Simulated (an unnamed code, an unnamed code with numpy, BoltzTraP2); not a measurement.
# CdPbO2 (invented, alpha-NaFeO2 type): band edges, effective masses and transport, part 3 of 3

How do electrons and holes move in CdPbO2 (invented, alpha-NaFeO2 type)? Find the band edges, their curvature and the transport coefficients against doping.

unnamed code; DFT PBEsol, scalar-relativistic, plane waves, PAW.

So far. Step 6 (Bands over the whole zone): On this path the gap is indirect, 0.17 eV, with the valence top between Γ and S0 and the conduction bottom at T. The least direct gap is 0.66 eV. Step 9 (Effective masses): The refined gap is 0.153 eV, 19 meV under the value on the ground-state mesh, which misses an extremum. Spin–orbit coupling is left out, and with these heavy atoms it can move the edges and change the masses.

### 10. Transport from the interpolated bands

Boltzmann transport with one relaxation time: doping only moves the chemical potential, and τ drops out of the Seebeck and Hall coefficients.

This step: DFT PBEsol, scalar-relativistic, plane waves, PAW (unnamed code with numpy post-processing).

This step gave:

* hole density-of-states mass at 300 K: 2.52 m_e, all valleys
* electron density-of-states mass at 300 K: 0.178 m_e, all valleys; rough where light
* gap used: 0.1534 eV

Rigid bands, constant relaxation time; rows that the mesh does not resolve are left out; y agrees with x. Transport, by row, the first 40 of 47 rows:

| T (K) | doping (cm^-3, + holes) | mu - E_VBM (eV) | S x (uV/K) | S z (uV/K) | sigma/tau x (1/(Ω m s)) | sigma/tau z (1/(Ω m s)) | kappa_e/tau x (W/(m K s)) | kappa_e/tau z (W/(m K s)) | S² sigma/tau x (W/(m K² s)) | S² sigma/tau z (W/(m K² s)) | R_H, B along z (cm³/C) | Lorenz number (1e-8 V²/K²) | conductivity mass (m_e) | minority/majority carriers | mean S with tau ~ 1/DOS (uV/K) |
| --- | --- | --- | --- | --- | --- | --- | --- | --- | --- | --- | --- | --- | --- | --- | --- |
| 300 | -1.00e21 | 1.082 | -27.5 | -29.6 | 6.58e19 | 7.46e19 | 4.79e14 | 5.43e14 | 4.99e10 | 6.54e10 | -0.00587 | 2.43 | 0.41 | 6.60e-20 | -5 |
| 300 | -3.00e20 | 0.7931 | -18.4 | -14.5 | 2.46e19 | 2.79e19 | 1.81e14 | 2.05e14 | 8.29e9 | 5.82e9 | -0.0208 | 2.46 | 0.329 | 1.60e-14 | -1.2 |
| 300 | -1.00e20 | 0.5071 | -32.3 | -26.6 | 9.61e18 | 1.33e19 | 6.92e13 | 9.53e13 | 1.01e10 | 9.38e9 | -0.0624 | 2.4 | 0.26 | 3.00e-9 | -11.9 |
| 300 | -3.00e19 | 0.3266 | -63.3 | -56.9 | 3.20e18 | 5.16e18 | 2.22e13 | 3.51e13 | 1.28e10 | 1.67e10 | -0.208 | 2.29 | 0.22 | 1.10e-5 | -32.3 |
| 300 | -1.00e19 | 0.2365 | -111.2 | -106.9 | 1.14e18 | 1.96e18 | 7.55e12 | 1.24e13 | 1.41e10 | 2.23e10 | -0.623 | 2.16 | 0.2 | 0.0011 | -69.2 |
| 300 | -3.00e18 | 0.1796 | -176.6 | -177.6 | 3.74e17 | 6.51e17 | 3.47e12 | 5.04e12 | 1.17e10 | 2.05e10 | -1.96 | 2.85 | - | 0.031 | -137.9 |
| 300 | -1.00e18 | 0.1497 | -180.2 | -206.1 | 1.72e17 | 2.92e17 | 4.43e12 | 5.32e12 | 5.58e9 | 1.24e10 | -3.97 | 7.43 | - | 0.23 | -201 |
| 300 | -1.00e17 | 0.1316 | -81.5 | -155.7 | 1.14e17 | 1.81e17 | 6.27e12 | 7.48e12 | 7.56e8 | 4.39e9 | -4.68 | 16.3 | - | 0.86 | -247.1 |
| 300 | 1.00e17 | 0.1276 | -38.9 | -127.3 | 1.07e17 | 1.65e17 | 6.68e12 | 8.10e12 | 1.62e8 | 2.68e9 | -4.47 | 18.9 | - | 0.86 | -258.2 |
| 300 | 1.00e18 | 0.1114 | 183.5 | 61.9 | 1.00e17 | 1.34e17 | 7.31e12 | 9.95e12 | 3.37e9 | 5.16e8 | -1.94 | 24.5 | - | 0.26 | -296.4 |
| 300 | 3.00e18 | 0.0893 | 401.5 | 341.1 | 1.53e17 | 1.72e17 | 5.44e12 | 8.44e12 | 2.46e10 | 1.99e10 | 0.709 | 13.5 | - | 0.049 | -300.4 |
| 300 | 1.00e19 | 0.0587 | 407 | 404.8 | 4.32e17 | 4.51e17 | 4.27e12 | 5.79e12 | 7.16e10 | 7.39e10 | 0.503 | 3.63 | 0.646 | 0.0048 | -37.6 |
| 300 | 3.00e19 | 0.0287 | 326.4 | 332.4 | 1.27e18 | 1.32e18 | 8.49e12 | 9.81e12 | 1.35e11 | 1.46e11 | 0.18 | 2.31 | 0.658 | 5.00e-4 | 191.5 |
| 300 | 1.00e20 | -0.008 | 231.3 | 238.7 | 4.18e18 | 4.36e18 | 2.72e13 | 3.06e13 | 2.23e11 | 2.48e11 | 0.0539 | 2.23 | 0.665 | 3.70e-5 | 163.4 |
| 300 | 3.00e20 | -0.0511 | 155.8 | 164.5 | 1.22e19 | 1.30e19 | 8.42e13 | 9.56e13 | 2.95e11 | 3.51e11 | 0.0175 | 2.36 | 0.681 | 2.30e-6 | 92.5 |
| 300 | 1.00e21 | -0.1187 | 102.9 | 113 | 3.72e19 | 4.26e19 | 2.73e14 | 3.16e14 | 3.94e11 | 5.44e11 | 0.00477 | 2.46 | 0.722 | 5.10e-8 | 32.2 |
| 600 | -1.00e21 | 1.072 | -52.5 | -55.3 | 6.50e19 | 7.37e19 | 9.64e14 | 1.08e15 | 1.79e11 | 2.26e11 | -0.00592 | 2.46 | 0.415 | 3.50e-10 | 6 |
| 600 | -3.00e20 | 0.7807 | -42.9 | -36.2 | 2.44e19 | 2.78e19 | 3.82e14 | 4.46e14 | 4.48e10 | 3.64e10 | -0.0208 | 2.64 | 0.332 | 3.30e-7 | 4.3 |
| 600 | -1.00e20 | 0.4985 | -64.1 | -53.4 | 9.50e18 | 1.30e19 | 1.33e14 | 1.77e14 | 3.91e10 | 3.70e10 | -0.0625 | 2.31 | 0.264 | 2.30e-4 | -25.3 |
| 600 | -3.00e19 | 0.3145 | -108 | -99.4 | 3.24e18 | 5.04e18 | 5.59e13 | 7.72e13 | 3.78e10 | 4.98e10 | -0.199 | 2.73 | 0.226 | 0.026 | -66.9 |
| 600 | -1.00e19 | 0.2342 | -96.1 | -106.3 | 1.64e18 | 2.60e18 | 6.97e13 | 8.71e13 | 1.52e10 | 2.93e10 | -0.367 | 6.42 | - | 0.28 | -110.2 |
| 600 | -3.00e18 | 0.2053 | -43.3 | -73.8 | 1.31e18 | 2.02e18 | 8.80e13 | 1.10e14 | 2.46e9 | 1.10e10 | -0.397 | 10.2 | - | 0.69 | -132.4 |
| 600 | -1.00e18 | 0.1976 | -20.3 | -57.6 | 1.25e18 | 1.91e18 | 9.33e13 | 1.17e14 | 5.15e8 | 6.33e9 | -0.388 | 11.5 | - | 0.89 | -138.9 |
| 600 | -1.00e17 | 0.1943 | -9 | -49.3 | 1.23e18 | 1.86e18 | 9.56e13 | 1.20e14 | 99000000 | 4.53e9 | -0.382 | 12 | - | 0.99 | -141.8 |
| 600 | 1.00e17 | 0.1936 | -6.4 | -47.4 | 1.22e18 | 1.85e18 | 9.61e13 | 1.21e14 | 50000000 | 4.16e9 | -0.38 | 12.1 | - | 0.99 | -142.4 |
| 600 | 1.00e18 | 0.1903 | 5.5 | -38.4 | 1.20e18 | 1.81e18 | 9.82e13 | 1.24e14 | 36800000 | 2.67e9 | -0.371 | 12.7 | - | 0.89 | -145.3 |
| 600 | 3.00e18 | 0.1834 | 33.3 | -16.6 | 1.17e18 | 1.74e18 | 1.02e14 | 1.31e14 | 1.30e9 | 4.81e8 | -0.346 | 13.7 | - | 0.7 | -151.5 |
| 600 | 1.00e19 | 0.1622 | 132.2 | 70.1 | 1.16e18 | 1.62e18 | 1.10e14 | 1.48e14 | 2.02e10 | 7.92e9 | -0.224 | 15.6 | - | 0.34 | -170.5 |
| 600 | 3.00e19 | 0.1219 | 295.6 | 254 | 1.54e18 | 1.90e18 | 9.79e13 | 1.44e14 | 1.35e11 | 1.23e11 | 0.00435 | 11.4 | - | 0.084 | -199 |
| 600 | 1.00e20 | 0.061 | 327.9 | 329.7 | 3.88e18 | 4.43e18 | 8.08e13 | 1.11e14 | 4.17e11 | 4.82e11 | 0.0407 | 3.73 | 0.7 | 0.0092 | -136.6 |
| 600 | 3.00e20 | -0.0028 | 259.1 | 268.8 | 1.10e19 | 1.26e19 | 1.48e14 | 1.77e14 | 7.42e11 | 9.14e11 | 0.0156 | 2.27 | 0.73 | 9.40e-4 | 54.5 |
| 600 | 1.00e21 | -0.0866 | 177.5 | 185.8 | 3.49e19 | 4.13e19 | 4.25e14 | 4.95e14 | 1.10e12 | 1.43e12 | 0.00441 | 2.02 | 0.76 | 5.60e-5 | 90.3 |
| 900 | -3.00e20 | 0.7563 | -71.3 | -63.5 | 2.40e19 | 2.76e19 | 6.02e14 | 7.20e14 | 1.22e11 | 1.11e11 | -0.0209 | 2.83 | 0.336 | 1.50e-4 | 3.6 |
| 900 | -1.00e20 | 0.4856 | -90.8 | -77.1 | 9.48e18 | 1.27e19 | 2.34e14 | 2.97e14 | 7.82e10 | 7.55e10 | -0.0611 | 2.69 | 0.271 | 0.015 | -39.7 |
| 900 | -3.00e19 | 0.3284 | -78.7 | -76.3 | 4.50e18 | 6.50e18 | 2.59e14 | 3.19e14 | 2.78e10 | 3.78e10 | -0.124 | 6 | - | 0.27 | -81.5 |
| 900 | -1.00e19 | 0.2842 | -32.1 | -42.7 | 3.71e18 | 5.36e18 | 3.20e14 | 3.95e14 | 3.82e9 | 9.75e9 | -0.132 | 9 | - | 0.67 | -99.2 |
| 900 | -3.00e18 | 0.2702 | -8.3 | -24.3 | 3.54e18 | 5.09e18 | 3.42e14 | 4.24e14 | 2.47e8 | 3.00e9 | -0.129 | 10.1 | - | 0.89 | -105.5 |
| 900 | -1.00e18 | 0.2664 | -1 | -18.4 | 3.51e18 | 5.02e18 | 3.48e14 | 4.32e14 | 3700000 | 1.71e9 | -0.127 | 10.4 | - | 0.96 | -107.2 |
| 900 | -1.00e17 | 0.2647 | 2.3 | -15.8 | 3.49e18 | 5.00e18 | 3.51e14 | 4.36e14 | 19000000 | 1.24e9 | -0.127 | 10.5 | - | 1 | -108 |
| 900 | 1.00e17 | 0.2643 | 3.1 | -15.2 | 3.49e18 | 4.99e18 | 3.51e14 | 4.37e14 | 33200000 | 1.15e9 | -0.126 | 10.6 | - | 1 | -108.2 |

Mean of the diagonal. Seebeck coefficient against p-type doping:

| p-type doping (cm^-3) | 300 K (μV/K) | 600 K (μV/K) | 900 K (μV/K) |
| --- | --- | --- | --- |
| 1.0e17 | -68.4 | -20.1 | -3 |
| 1.0e18 | 143 | -9.1 | 0.2 |
| 3.0e18 | 381 | 16.7 | 7.4 |
| 1.0e19 | 406 | 112 | 33.6 |
| 3.0e19 | 328 | 282 | 110 |
| 1.0e20 | 234 | 328 | 263 |
| 3.0e20 | 159 | 262 | 294 |
| 1.0e21 | 106 | 180 | 221 |

The density of states has structure finer than the step of the table below, so its rows give means over 0.1 eV, whole bins alone (the curve runs from -1.5 to 1.64 eV). Peaks (eV: height): -1.48: 3.28, -1.30: 2.79, -0.22: 2.30.

Density of states against energy, zero at the valence-band maximum; means over each step:

| energy (eV) | density of states (states/eV/cell) |
| --- | --- |
| -1.4 | 2.56 |
| -1.3 | 2.35 |
| -1.2 | 0.968 |
| -1.1 | 0.977 |
| -1.0 | 1.09 |
| -0.9 | 1.29 |
| -0.8 | 1.48 |
| -0.7 | 1.58 |
| -0.6 | 1.69 |
| -0.5 | 1.81 |
| -0.4 | 1.95 |
| -0.3 | 2.14 |
| -0.2 | 1.95 |
| -0.1 | 0.681 |
| 0.0 | 0.122 |
| 0.1 | 1.0e-4 |
| 0.2 | 0.00660 |
| 0.3 | 0.0150 |
| 0.4 | 0.0219 |
| 0.5 | 0.0294 |
| 0.6 | 0.0374 |
| 0.7 | 0.0462 |
| 0.8 | 0.0551 |
| 0.9 | 0.0923 |
| 1.0 | 0.203 |
| 1.1 | 0.290 |
| 1.2 | 0.372 |
| 1.3 | 0.447 |
| 1.4 | 0.526 |
| 1.5 | 0.613 |

The hot, lightly doped rows show conduction by both carriers. Its onset is set by the gap, which a semilocal level does not get right.

Settings: bands on 18×18×18 points, 3244 star functions (5 a point), sums on 120×120×120; no shift of the gap.

The thermal density-of-states mass of electrons, 0.18 mₑ, agrees with 0.18 mₑ from the curvature and the valley count.

### 11. The same bands in BoltzTraP2

A public code on the same bands checks the own sums.

This step: DFT PBEsol, scalar-relativistic, plane waves, PAW; rigid bands, constant relaxation time (BoltzTraP2 26.3.1).

Command:

```console
$ btp2 -vv -n 2 interpolate -m 5 -e -0.1 -E 0.1 boltztrap.boltztrap
$ btp2 -vv -n 2 integrate interpolation.bt2 300:1000:300
```

Numbers of over 12 decimals in the logs are rounded to 6 here.

Output:

```text
[... loader messages cut ...]
INFO    │ successfully loaded a VASP calculation
INFO    │ Fermi energy: 0.436422
INFO    │ Number of independent second-order linear response tensors: 2
INFO    │ Nvalence (before BANDANA) = 46.0
INFO    │ BANDANA output
INFO    │ 18 0.269838 0.361252 True
INFO    │ 19 0.289940 0.361252 True
INFO    │ 20 0.304517 0.382660 True
INFO    │ 21 0.341141 0.388585 True
INFO    │ 22 0.376447 0.433485 True
INFO    │ 23 0.439330 0.551363 True
INFO    │ Nvalence (after BANDANA chops off low and high lying bands) = 10.0
INFO    │ there are 580 irreducible k points in the input
INFO    │ 2900 irreducible k points have been requested
INFO    │ 12 unique rotations
INFO    │ 34800 total k points in the sphere
INFO    │ 3056 irreducible k points have been generated
INFO    │ the interpolation took 0.682 s
INFO    │ about to save the results to <dir>
INFO    │ saving the results took 0.087 s
INFO    │ successfully loaded a BT2 calculation
INFO    │ Fermi energy: 0.436422
INFO    │ sucessfully loaded interpolation.bt2
INFO    │ rebuilding the bands took 0.618 s
INFO    │ computing the DOS took 0.241 s
INFO    │ smoothing the DOS took 0.000333 s
INFO    │ Temperatures: [300. 600. 900.]
INFO    │ Fermi level from DFT: 0.436422
INFO    │ Refined Fermi level: 0.436414
INFO    │ Intrinsic chemical potential for each T: [0.43844115 0.44083554 0.4434244 ]
INFO    │ Chemical potentials: [0.29491892 0.29539374 0.29586856 0.29634337 0.29681819 0.29729301
INFO    │  ...
INFO    │ computing the FD moments took 0.0763 s
INFO    │ trace output file: interpolation.trace
INFO    │ conductivity/seebeck output file: interpolation.condtens
INFO    │ Hall coefficient output file: interpolation.halltens
INFO    │ JSON output file: interpolation.btj
```

Run time: 5.1 s. Hardware: 2 threads of AMD EPYC 9R45, shared host; peak memory 0.79 GiB.

Resolved: 1.6 or more steps of the interpolation mesh to the thermal or Fermi wavevector, and some 400 points in the thermal shell; interpolated between the rows of .condtens and .halltens to the stated doping; y agrees with x. Transport, by row:

| T (K) | doping (cm^-3, + holes) | mu - E_VBM (eV) | S x (uV/K) | S z (uV/K) | sigma/tau x (1/(Ω m s)) | sigma/tau z (1/(Ω m s)) | kappa_e/tau x (W/(m K s)) | kappa_e/tau z (W/(m K s)) | R_H xyz, B along z (cm³/C) | resolved by the mesh |
| --- | --- | --- | --- | --- | --- | --- | --- | --- | --- | --- |
| 300 | -1.00e21 | 1.083 | -34.8 | -29.9 | 6.71e19 | 7.47e19 | 4.64e14 | 5.47e14 | -0.00571 | yes |
| 300 | -3.00e20 | 0.7928 | -12.6 | -15.8 | 2.54e19 | 2.76e19 | 1.76e14 | 2.06e14 | -0.0202 | yes |
| 300 | -1.00e20 | 0.5065 | -21.1 | -27.3 | 9.48e18 | 1.35e19 | 7.09e13 | 9.25e13 | -0.0636 | no |
| 300 | -3.00e19 | 0.3282 | -67.2 | -59.8 | 3.35e18 | 5.19e18 | 2.07e13 | 3.51e13 | -0.198 | no |
| 300 | -1.00e19 | 0.2376 | -108.4 | -103.2 | 1.17e18 | 1.96e18 | 7.33e12 | 1.27e13 | -0.612 | no |
| 300 | -1.00e18 | 0.1499 | -171.3 | -207.6 | 1.70e17 | 2.84e17 | 4.47e12 | 5.28e12 | -3.99 | no |
| 300 | 1.00e18 | 0.111 | 189 | 75.3 | 1.02e17 | 1.33e17 | 7.15e12 | 9.77e12 | -1.32 | no |
| 300 | 1.00e19 | 0.0589 | 404.5 | 404.2 | 4.33e17 | 4.50e17 | 4.36e12 | 5.80e12 | 0.501 | yes |
| 300 | 3.00e19 | 0.0289 | 324.9 | 332.2 | 1.27e18 | 1.31e18 | 8.63e12 | 9.87e12 | 0.18 | yes |
| 300 | 1.00e20 | -0.008 | 230.6 | 238.6 | 4.16e18 | 4.35e18 | 2.74e13 | 3.07e13 | 0.0541 | yes |
| 300 | 3.00e20 | -0.0511 | 156.2 | 165.1 | 1.21e19 | 1.29e19 | 8.45e13 | 9.57e13 | 0.0176 | no |
| 300 | 1.00e21 | -0.1187 | 103.1 | 112.7 | 3.73e19 | 4.27e19 | 2.73e14 | 3.16e14 | 0.00477 | yes |
| 600 | -1.00e21 | 1.072 | -53.7 | -55.3 | 6.51e19 | 7.39e19 | 9.59e14 | 1.09e15 | -0.0059 | yes |
| 600 | -3.00e20 | 0.7808 | -42 | -36.7 | 2.45e19 | 2.77e19 | 3.81e14 | 4.47e14 | -0.0207 | yes |
| 600 | -1.00e20 | 0.4987 | -62.9 | -53.6 | 9.48e18 | 1.30e19 | 1.34e14 | 1.77e14 | -0.0627 | yes |
| 600 | -3.00e19 | 0.3154 | -108.3 | -100 | 3.27e18 | 5.05e18 | 5.57e13 | 7.70e13 | -0.197 | no |
| 600 | -1.00e19 | 0.2354 | -97.3 | -106.7 | 1.65e18 | 2.60e18 | 6.92e13 | 8.66e13 | -0.366 | no |
| 600 | -1.00e18 | 0.1982 | -20.5 | -56.9 | 1.25e18 | 1.90e18 | 9.29e13 | 1.16e14 | -0.387 | no |
| 600 | 1.00e18 | 0.1907 | 4.7 | -38.5 | 1.20e18 | 1.80e18 | 9.80e13 | 1.24e14 | -0.373 | no |
| 600 | 1.00e19 | 0.1622 | 133.8 | 72.4 | 1.16e18 | 1.61e18 | 1.10e14 | 1.47e14 | -0.219 | no |
| 600 | 3.00e19 | 0.122 | 295.2 | 254.3 | 1.54e18 | 1.90e18 | 9.73e13 | 1.43e14 | 0.00315 | yes |
| 600 | 1.00e20 | 0.0611 | 328 | 330 | 3.87e18 | 4.43e18 | 8.07e13 | 1.10e14 | 0.0408 | yes |
| 600 | 3.00e20 | -0.0027 | 259.3 | 268.8 | 1.10e19 | 1.26e19 | 1.48e14 | 1.77e14 | 0.0156 | yes |
| 600 | 1.00e21 | -0.0866 | 177.7 | 185.7 | 3.49e19 | 4.13e19 | 4.24e14 | 4.95e14 | 0.00441 | yes |
| 900 | -1.00e21 | 1.054 | -74.7 | -76.6 | 6.41e19 | 7.27e19 | 1.46e15 | 1.63e15 | -0.00597 | yes |
| 900 | -3.00e20 | 0.7565 | -71.3 | -63.7 | 2.40e19 | 2.76e19 | 6.02e14 | 7.23e14 | -0.0208 | yes |
| 900 | -1.00e20 | 0.4859 | -90.5 | -77.2 | 9.48e18 | 1.27e19 | 2.35e14 | 2.97e14 | -0.0611 | yes |
| 900 | -3.00e19 | 0.3291 | -79 | -76.7 | 4.52e18 | 6.51e18 | 2.58e14 | 3.18e14 | -0.124 | no |
| 900 | -1.00e19 | 0.2854 | -33.8 | -43.9 | 3.73e18 | 5.37e18 | 3.18e14 | 3.92e14 | -0.132 | no |
| 900 | -1.00e18 | 0.2667 | -1.8 | -18.9 | 3.51e18 | 5.01e18 | 3.47e14 | 4.31e14 | -0.127 | no |
| 900 | 1.00e18 | 0.2631 | 5.9 | -12.7 | 3.48e18 | 4.96e18 | 3.53e14 | 4.39e14 | -0.125 | no |
| 900 | 1.00e19 | 0.246 | 44.3 | 19.2 | 3.36e18 | 4.74e18 | 3.76e14 | 4.75e14 | -0.113 | no |
| 900 | 3.00e19 | 0.217 | 120.5 | 87.4 | 3.36e18 | 4.59e18 | 4.02e14 | 5.22e14 | -0.0794 | yes |
| 900 | 1.00e20 | 0.1502 | 271.2 | 248.3 | 4.64e18 | 5.82e18 | 3.58e14 | 5.00e14 | -0.00278 | yes |
| 900 | 3.00e20 | 0.0658 | 293.9 | 294.3 | 1.06e19 | 1.27e19 | 2.94e14 | 3.93e14 | 0.011 | yes |
| 900 | 1.00e21 | -0.0428 | 219.1 | 224.2 | 3.29e19 | 3.97e19 | 5.28e14 | 6.36e14 | 0.00397 | yes |

Where its mesh resolves the carriers it lies within 5 µV/K of the own sums, in the mean over directions.

### 12. Summary of results

```yaml
gap: 0.153 eV, indirect
valence_band_maximum: Γ–S0 at 0.67
conduction_band_minimum: T
electron_masses_m: 0.11, 0.226, 0.226
hole_masses_m: 0.344, 0.828, 1.27
hole_valleys: 6
seebeck_coefficient_at_300_k_n_type_1e19_cm_minus3_x_y_z: -111, -111, -107 µV/K
seebeck_coefficient_at_300_k_p_type_1e19_cm_minus3_x_y_z: 407, 407, 405 µV/K
```

What this shows: CdPbO2 (invented, alpha-NaFeO2 type) has an indirect gap of 0.15 eV at this level, from Γ–S0 at 0.67 to T, with conductivity masses of 0.17 mₑ (from the curvature) for electrons and 0.61 mₑ for holes. The conduction valley is anisotropic: its heaviest mass is 2.1 times its lightest. At 1e20 cm⁻³ and 300 K the power factor over τ is larger for holes, by a factor of 23; equal relaxation times are assumed, which favours heavy bands. At low doping and high temperature, carriers excited across this gap cut the Seebeck coefficient and raise the Lorenz number. BoltzTraP2 and the finer own interpolation differ by 0 µV/K in the median over 19 shared points, 5 at most. Semilocal functionals usually give gaps that are too small, and light masses that are too light along with them. Spin–orbit coupling is left out, which can shift and split bands of the heavier elements. The structure was built on a prototype and is not known to exist; its stability against other structures was not tested. Heavy hole masses rest on level differences of a few meV, which the changing plane-wave count disturbs at this cutoff; they can be off by a quarter.

[Launcher and loader lines and one remark on files are left out of these logs.]

[Logs are printed without paths, hosts, clocks, repeated set-up lines and the standing remarks that a program may print on its own settings, such as how far it seeks lower states.]

[Hosts, paths, dates, database ids (printed as entryN), source tags and the programs' standing remarks are cut or masked in the printed files.]
